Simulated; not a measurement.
# ZrSe2 monolayer (2H) under uniaxial strain along a, the zigzag direction, with the width clamped, part 2 of 3

Aim: how do the optical modes of ZrSe2 monolayer (2H) shift and split under this strain?

DFT LDA, scalar-relativistic, plane waves, PAW; PAW set soft_1.

So far: Starting point; Bringing the structure to rest.

### 3. Tight relaxation

Phonons need small forces and stress, so the relaxation is finished with tight tolerances on 9×9×1 k points.

input.yaml

```yaml
crystal:
  lattice:
    - [3.6127536101, 0.0, 0.0]
    - [-1.8063768051, 3.128736404, 0.0]
    - [0.0, 0.0, 30.46]
  atoms:
    - { symbol: Zr, position: [0.3333333333, 0.6666666667, 0.3282994091] }
    - { symbol: Se, position: [0.6666666667, 0.3333333333, 0.3832209856] }
    - { symbol: Se, position: [0.6666666667, 0.3333333333, 0.2733778326] }
  periodic: [true, true, false]
kpoints:
  mp_grid: { grid: [9, 9, 1] }
hamiltonian:
  xc: lda
  pseudopotentials: { kind: paw, paw: { folder: soft_1 }, xc_functional: pbe }
scf:
  occupations: { method: fixed }
output:
  forces: true
  stress: true
  eigenvalues: true
relax:
  adjacent_minimum: "off"
  f_tol: 0.001
  max_steps: 60
  cell: { stress_2d_tol: 0.002 }
```

Launch:

```
> dft run input.yaml --threads 4 --pin off --max-ram 16384MiB --backend cpu --events-out ev --progress --plain --runs-dir out
```

Numbers of over 12 decimals in the logs are rounded to 6 here.

Output:

```text
[...]
Crystal: 3 atoms, lattice volume = 344.300 Å³
Basis set: ecut = 420 eV, 6629 PW (Γ)
Bands: 27, of which v1, the nominal top of the filled ones, is band 22 counted from 1 (21 counted from 0)
Symmetry: 12 space group operations
[...]
k-points: 12 of 81 (time reversal used)
[...]
--- Relaxed structure (4 steps of the walk, 3 accepted, 1 SCFs on fresh bases) ---
[...]
cell:  # Å, volume = 344.3622 Å³
    - [3.613079, 2.8870123178586552e-11, 0.0]
    - [-1.806540, 3.129018, 0.0]
    - [0.0, 0.0, 30.46]
  atoms:
    - { symbol: Zr, position: [0.333333, 0.666667, 0.3282994091] }
    - { symbol: Se, position: [0.666667, 0.333333, 0.383211] }
    - { symbol: Se, position: [0.666667, 0.333333, 0.273388] }
[key lines of the parts left out:]
SCF converged after 7 iterations
Free energy (F): -14847.461413 eV
Fermi energy:    -6.473606 eV
P = ½ c Tr σ = 0.0001 N/m
```

Wall time 18 s (4 threads of Arm Neoverse V1, shared host); peak memory 0.67 GiB.

Little changed from the start: no atom moved by 0.005 Å and no cell edge by 0.1 %.

This step gave:

```yaml
gap_on_the_k_mesh: 0.6966 eV
```

The largest force component left is 0.0068 meV/Å, within the tolerances set.

### 4. Zone-centre response at rest

Phonons follow from the second derivative of the energy, found here by linear response.

The modes at rest are the reference of the series.

input.yaml, the sections that differ from step 3:

```yaml
crystal:
  lattice:
    - [3.6130792839, 0.0, 0.0]
    - [-1.806539642, 3.1290184457, 0.0]
    - [0.0, 0.0, 30.46]
  atoms:
    - { symbol: Zr, position: [0.3333333333, 0.6666666667, 0.3282994091] }
    - { symbol: Se, position: [0.6666666667, 0.3333333333, 0.3832112574] }
    - { symbol: Se, position: [0.6666666667, 0.3333333333, 0.2733875608] }
  periodic: [true, true, false]
output:
  eigenvalues: true
phonons:
  method: dfpt
# kpoints, hamiltonian, scf: as in step 3
# relax: removed
```

Output:

```text
Warning: crystal.symmetry: narrowed to the stabiliser of the run's FFT grids — unitary ops 12 → 6. A phonons.method: dfpt run fills in the rows of the dynamical matrix that it does not solve by its symmetry operations, which is exact only for operations that map its FFT grids onto themselves: filled in by any other, the frequencies could depend on the order in which like atoms are typed, or, by more than the grids' own error, on where the crystal sits among the grids' points. Excluded: 6 operations. The run can therefore solve more perturbations, solve them on more k-points, or both, and cost more. [rest of the remark cut]
[...]
Crystal: 3 atoms, lattice volume = 344.362 Å³
Basis set: ecut = 420 eV, 6629 PW (Γ), exchange–correlation on 50×50×432 points (8 copies of the dense FFT grid, shifted against one another)
Bands: 27, of which v1, the nominal top of the filled ones, is band 22 counted from 1 (21 counted from 0)
Symmetry: 12 space group operations
k-points: 25 of 81 (irreducible under 2 space group operations, time reversal used)
[...]
SCF iter   1: F=—  HF=-14848.035487 eV  |F-HF|=—  |Δ(HF+E_count)|=         —  Δρ=1.77e-2  dr2=1.66e0  ethr=3.10e-3  ⟨swp⟩=7.3  Hψ=3121  notcnv=0  defer=62
[...]
SCF iter  11: F=-14847.461401 eV  HF=-14847.461401 eV  |F-HF|=1.09e-11  |Δ(HF+E_count)|=   1.82e-9  Δρ=6.25e-8  dr2=1.78e-11  ethr=1.00e-12  ⟨swp⟩=22.0  Hψ=6934  notcnv=0
SCF 1 converged in 11 iterations: F = -14847.461401 eV  dr2 = 1.78e-11
[...]
DFPT response loops at Γ: preconditioner auto → none (the input reference at scf.mixing.eps_inf says where Resta's filter doesn't serve); β = 0.50; Broyden in place of MSR1
SCF converged after 11 iterations
Free energy (F): -14847.461401 eV
[...]
Internal energy: -14847.461401 eV  (E = F + TS)
E sigma→0 (E₀):  -14847.461401 eV
Fermi energy:    -6.473628 eV
[...]
--- Band table (eV; the first three rows and the last of 25) ---
  k-point 0: bands = [... 18 lower, -7.6781, -6.9916, -6.7006, -6.7006, -4.5586, -2.7222, -2.7222, -2.6093, ... 1 higher]
  k-point 1: bands = [... 18 lower, -7.5626, -7.4795, -6.9332, -6.5479, -4.7450, -2.8865, -2.8765, -2.7222, ... 1 higher]
  k-point 2: bands = [... 18 lower, -8.2497, -7.4097, -7.2761, -6.6862, -5.3163, -2.9272, -2.8977, -2.7161, ... 1 higher]
  k-point 24: bands = [... 18 lower, -9.0527, -8.1943, -7.8077, -6.7649, -5.5780, -2.9344, -2.5022, -2.2405, ... 1 higher]
--- Phonons (Γ-DFPT): 6 representative perturbations + reference, on 25 of 81 k-points (Σ response iterations 31) ---
  ASR residual: 1.200e-4 → 0.000e0 eV/Å²; symmetrization residual: 4.064e-5 eV/Å²
  The last average, over the group as it would stand without the narrowing to the FFT grids, took up to 3.644e-6 eV/Å² of the zone centre's force constants
  ASR residual per site (eV/Å²): 1.20e-4 9.84e-5 1.13e-4
  Γ frequencies (cm⁻¹): 0.00 0.00 0.00 64.17 64.17 191.96 191.96 217.26 259.51
  non-analytic LO–TO correction: not included (Born effective charges unavailable; polar crystals: no LO–TO splitting at Γ)
```

Elapsed: 65 s, on 4 threads; peak memory 1.2 GiB; 4.1 min of CPU time.

Reading the cycles: dr2 is the Hartree energy of the density residual (eV), the measure of convergence; HF is the Harris–Foulkes estimate of the energy, which meets the free energy F at convergence.

Numbers from this step:

```yaml
sum_rule_residual_before_enforcement: 1.20e-4 eV/Å²
point_group: -6m2
highest_optical_mode_at_the_zone_centre_no_lo_to_term: 259.5 cm⁻¹
lowest_optical_zone_centre_mode: 64.17 cm⁻¹
```

Without the LO-TO term. Patterns of degenerate modes are one choice out of their space. Modes at Γ, with each element's share of the kinetic energy:

```csv
mode,frequency (cm⁻¹),symmetry,Zr %,Se %
1,0.0,acoustic,37,63
2,0.0,acoustic,37,63
3,0.0,acoustic,37,63
4,64.2,E'',0,100
5,64.2,E'',0,100
6,192.0,E',63,37
7,192.0,E',63,37
8,217.3,A1',0,100
9,259.5,A2'',63,37
```

Displacements in mode 4 (64.2 cm⁻¹), the largest set to 1:
```
Zr1  0.00  0.00  0.00
Se2  0.04  1.00  0.00
Se3 -0.04 -1.00  0.00
```

Displacements in mode 7 (192.0 cm⁻¹), the largest set to 1:
```
Zr1  0.00  1.00  0.00
Se2  0.00 -0.58  0.00
Se3  0.00 -0.58  0.00
```

Before it was imposed, the acoustic sum rule was missed by 1.2e-4 eV/Å². Small misses are needed for a sound result but don't prove that mesh and cutoff are converged. The lowest optical mode is real, 64.2 cm⁻¹.

### 5. A member of the series: uniaxial strain of +5 % along a, the zigzag direction, with the width clamped

The cell takes a uniaxial strain of +5 % along a, the zigzag direction, with the width clamped. The cell is held, and the atoms relax in it.

input.yaml, the sections that differ from step 4:

```yaml
crystal:
  lattice:
    - [3.7937332479, 0.0, 0.0]
    - [-1.896866624, 3.1290184457, 0.0]
    - [0.0, 0.0, 30.46]
  atoms:
    - { symbol: Zr, position: [0.33048153, 0.6609630601, 0.3282994091] }
    - { symbol: Se, position: [0.6680925683, 0.3361851366, 0.3825468451] }
    - { symbol: Se, position: [0.6680925683, 0.3361851366, 0.2740519731] }
  periodic: [true, true, false]
scf:
  occupations: { method: gaussian, width: 0.02 }
output:
  forces: true
  stress: true
  eigenvalues: true
relax:
  adjacent_minimum: "off"
  f_tol: 0.001
  max_steps: 60
# kpoints, hamiltonian: as in step 4
# phonons: removed
```

Output:

```text
[...]
F+E_penalty+E_count = -14847.39893432 eV   max|allowed force component| = 5.566e-5 eV/Å
  cell:  # Å, volume = 361.5803 Å³
    - [3.7937332479, 3.031100330801991e-11, 0.0]
    - [-1.896866623975, 3.129018, 0.0]
    - [0.0, 0.0, 30.46]
  atoms:
    - { symbol: Zr, position: [0.329870, 0.659740, 0.328299] }
    - { symbol: Se, position: [0.668398, 0.336797, 0.382385] }
    - { symbol: Se, position: [0.668398, 0.336797, 0.274214] }
[key lines of the parts left out:]
SCF converged after 3 iterations
Free energy (F): -14847.398934 eV
Fermi energy:    -6.162833 eV
P = ½ c Tr σ = -2.4205 N/m
```

The job ended after 29 s (4 threads; peak memory 0.74 GiB).

The steps of the relaxation:

```csv
step,energy less that of the first step (eV),largest force component (eV/Å)
1,0.0000,0.0635
2,0.0023,0.1912
3,-0.0004,0.0165
4,-0.0004,0.0001
5,-0.0004,0.0001
```

Relaxation step 2 was tried and not accepted.

Forces are held to the 4 operations that the run works with; a distortion that breaks them can't arise in this run.

Final coordinates:

```
Zr Se
1.0
     3.79373    0.00000    0.00000
    -1.89687    3.12902    0.00000
     0.00000    0.00000   30.46000
Zr Se
1 2
Cartesian
  0.0000 2.0643 10.0000
  1.8969 1.0538 11.6474
  1.8969 1.0538 8.3526
```

This step gave:

```yaml
gap_on_the_k_mesh: 0.6263 eV
area_per_atom: 3.957 Å²
```

The largest force component left is 0.055 meV/Å.

### 6. Zone-centre modes of the member: uniaxial strain of +5 % along a, the zigzag direction, with the width clamped

The zone-centre modes follow for uniaxial strain of +5 % along a, the zigzag direction, with the width clamped.

input.yaml, the sections that differ from step 5:

```yaml
crystal:
  lattice:
    - [3.7937332479, 0.0, 0.0]
    - [-1.896866624, 3.1290184457, 0.0]
    - [0.0, 0.0, 30.46]
  atoms:
    - { symbol: Zr, position: [0.3298697541, 0.6597395082, 0.3282994091] }
    - { symbol: Se, position: [0.6683984563, 0.3367969125, 0.3823845992] }
    - { symbol: Se, position: [0.6683984563, 0.3367969125, 0.274214219] }
  periodic: [true, true, false]
scf:
  occupations: { method: fixed }
output:
  eigenvalues: true
phonons:
  method: dfpt
# kpoints, hamiltonian: as in step 5
# relax: removed
```

Output:

```text
[...]
Crystal: 3 atoms, lattice volume = 361.580 Å³
Basis set: ecut = 420 eV, 7045 PW (Γ), exchange–correlation on 54×54×432 points (8 copies of the dense FFT grid, shifted against one another)
Bands: 27, of which v1, the nominal top of the filled ones, is band 22 counted from 1 (21 counted from 0)
Symmetry: 4 space group operations
k-points: 25 of 81 (irreducible under 2 space group operations, time reversal used)
[...]
SCF iter   1: F=—  HF=-14847.997225 eV  |F-HF|=—  |Δ(HF+E_count)|=         —  Δρ=1.80e-2  dr2=1.86e0  ethr=3.10e-3  ⟨swp⟩=7.4  Hψ=3129  notcnv=0  defer=66
[...]
SCF iter  10: F=-14847.398920 eV  HF=-14847.398920 eV  |F-HF|=8.44e-10  |Δ(HF+E_count)|=   5.39e-9  Δρ=1.09e-7  dr2=8.15e-11  ethr=1.00e-12  ⟨swp⟩=22.5  Hψ=6998  notcnv=0
SCF 1 converged in 10 iterations: F = -14847.398920 eV  dr2 = 8.15e-11
[...]
SCF converged after 10 iterations
Free energy (F): -14847.398920 eV
[...]
Internal energy: -14847.398920 eV  (E = F + TS)
E sigma→0 (E₀):  -14847.398920 eV
Fermi energy:    -6.475989 eV
[...]
--- Band table (eV; the first three rows and the last of 25) ---
  k-point 0: bands = [... 18 lower, -7.7332, -7.0864, -6.8839, -6.7555, -4.5216, -3.0123, -3.0006, -2.9508, ... 1 higher]
  k-point 1: bands = [... 18 lower, -7.9624, -7.4138, -7.3174, -6.5214, -4.7064, -3.1650, -3.1186, -2.8250, ... 1 higher]
  k-point 2: bands = [... 18 lower, -8.1743, -7.7922, -7.7008, -6.6054, -5.2487, -3.2735, -3.0395, -2.9255, ... 1 higher]
  k-point 24: bands = [... 18 lower, -9.1303, -8.1136, -7.9829, -6.7758, -5.5958, -3.2088, -2.9954, -2.3681, ... 1 higher]
[...]
ASR residual: 1.211e-4 → 0.000e0 eV/Å²; symmetrization residual: 1.442e-5 eV/Å²
[...]
ASR residual per site (eV/Å²): 1.21e-4 9.58e-5 8.69e-5
  Γ frequencies (cm⁻¹): 0.00 0.00 0.00 25.44 53.03 184.18 194.70 214.49 242.65
[...]
```

Run time: 76 s. Hardware: 4 threads; peak memory 1.3 GiB.

Numbers from this step:

* sum-rule residual before enforcement: 1.21e-4 eV/Å²
* point group: mm2
* highest optical mode at the zone centre (no LO-TO term): 242.7 cm⁻¹
* lowest optical zone-centre mode: 25.44 cm⁻¹

Without the LO-TO term. Patterns of degenerate modes are one choice out of their space. The modes at Γ (shares of kinetic energy by element, %):

```csv
mode,frequency (cm⁻¹),symmetry,Zr %,Se %
1,0.0,acoustic,37,63
2,0.0,acoustic,37,63
3,0.0,acoustic,37,63
4,25.4,B1,0,100
5,53.0,A2,0,100
6,184.2,A1,62,38
7,194.7,B2,63,37
8,214.5,A1,1,99
9,242.7,B1,63,37
```

Displacements in mode 4 (25.4 cm⁻¹), the largest set to 1:
```
Zr1  0.00  0.00  0.03
Se2  0.00  1.00 -0.02
Se3  0.00 -1.00 -0.02
```

Displacements in mode 7 (194.7 cm⁻¹), the largest set to 1:
```
Zr1  1.00  0.00  0.00
Se2 -0.58  0.00  0.00
Se3 -0.58  0.00  0.00
```

The lowest optical mode is real, 25.4 cm⁻¹, and the highest lies at 242.7 cm⁻¹.

For the highest optical mode at the zone centre (no LO-TO term), step 4 gave 260 cm⁻¹; this run, with strain 5 %, gives 243 cm⁻¹ (-6 %).

### 7. Relaxation of a member: uniaxial strain of -3 % along a, the zigzag direction, with the width clamped

The cell takes a uniaxial strain of -3 % along a, the zigzag direction, with the width clamped. The cell is held, and the atoms relax in it.

input.yaml, the sections that differ from step 6:

```yaml
crystal:
  lattice:
    - [3.5046869055, 0.0, 0.0]
    - [-1.7523434528, 3.1290184457, 0.0]
    - [0.0, 0.0, 30.46]
  atoms:
    - { symbol: Zr, position: [0.3349755984, 0.6699511968, 0.3282994091] }
    - { symbol: Se, position: [0.6658455341, 0.3316910683, 0.38355065] }
    - { symbol: Se, position: [0.6658455341, 0.3316910683, 0.2730481682] }
  periodic: [true, true, false]
scf:
  occupations: { method: gaussian, width: 0.02 }
output:
  forces: true
  stress: true
  eigenvalues: true
relax:
  adjacent_minimum: "off"
  f_tol: 0.001
  max_steps: 60
# kpoints, hamiltonian: as in step 6
# phonons: removed
```

Output:

```text
[...]
Crystal: 3 atoms, lattice volume = 334.031 Å³
Basis set: ecut = 420 eV, 6427 PW (Γ)
Bands: 27, of which v1, the nominal top of the filled ones, is band 22 counted from 1 (21 counted from 0)
Symmetry: 4 space group operations
[...]
k-points: 25 of 81 (time reversal used)
[...]
F+E_penalty+E_count = -14847.43538081 eV   max|allowed force component| = 5.020e-4 eV/Å
  cell:  # Å, volume = 334.0314 Å³
    - [3.5046869055, 2.8001440792713807e-11, 0.0]
    - [-1.752343452775, 3.129018, 0.0]
    - [0.0, 0.0, 30.46]
  atoms:
    - { symbol: Zr, position: [0.335833, 0.671667, 0.3282994091] }
    - { symbol: Se, position: [0.665417, 0.330833, 0.383723] }
    - { symbol: Se, position: [0.665417, 0.330833, 0.272875] }
[key lines of the parts left out:]
SCF converged after 3 iterations
Free energy (F): -14847.435381 eV
Fermi energy:    -6.122527 eV
P = ½ c Tr σ = 1.7166 N/m
```

The job ended after 27 s (4 threads; peak memory 0.69 GiB).

[end of part 2 of 3]

[Logs are printed without paths, hosts, clocks, repeated set-up lines and the standing remarks that a program may print on its own settings, such as how far it seeks lower states.]

[Hosts, paths, dates, database ids (printed as entryN), source tags and the programs' standing remarks are cut or masked in the printed files.]
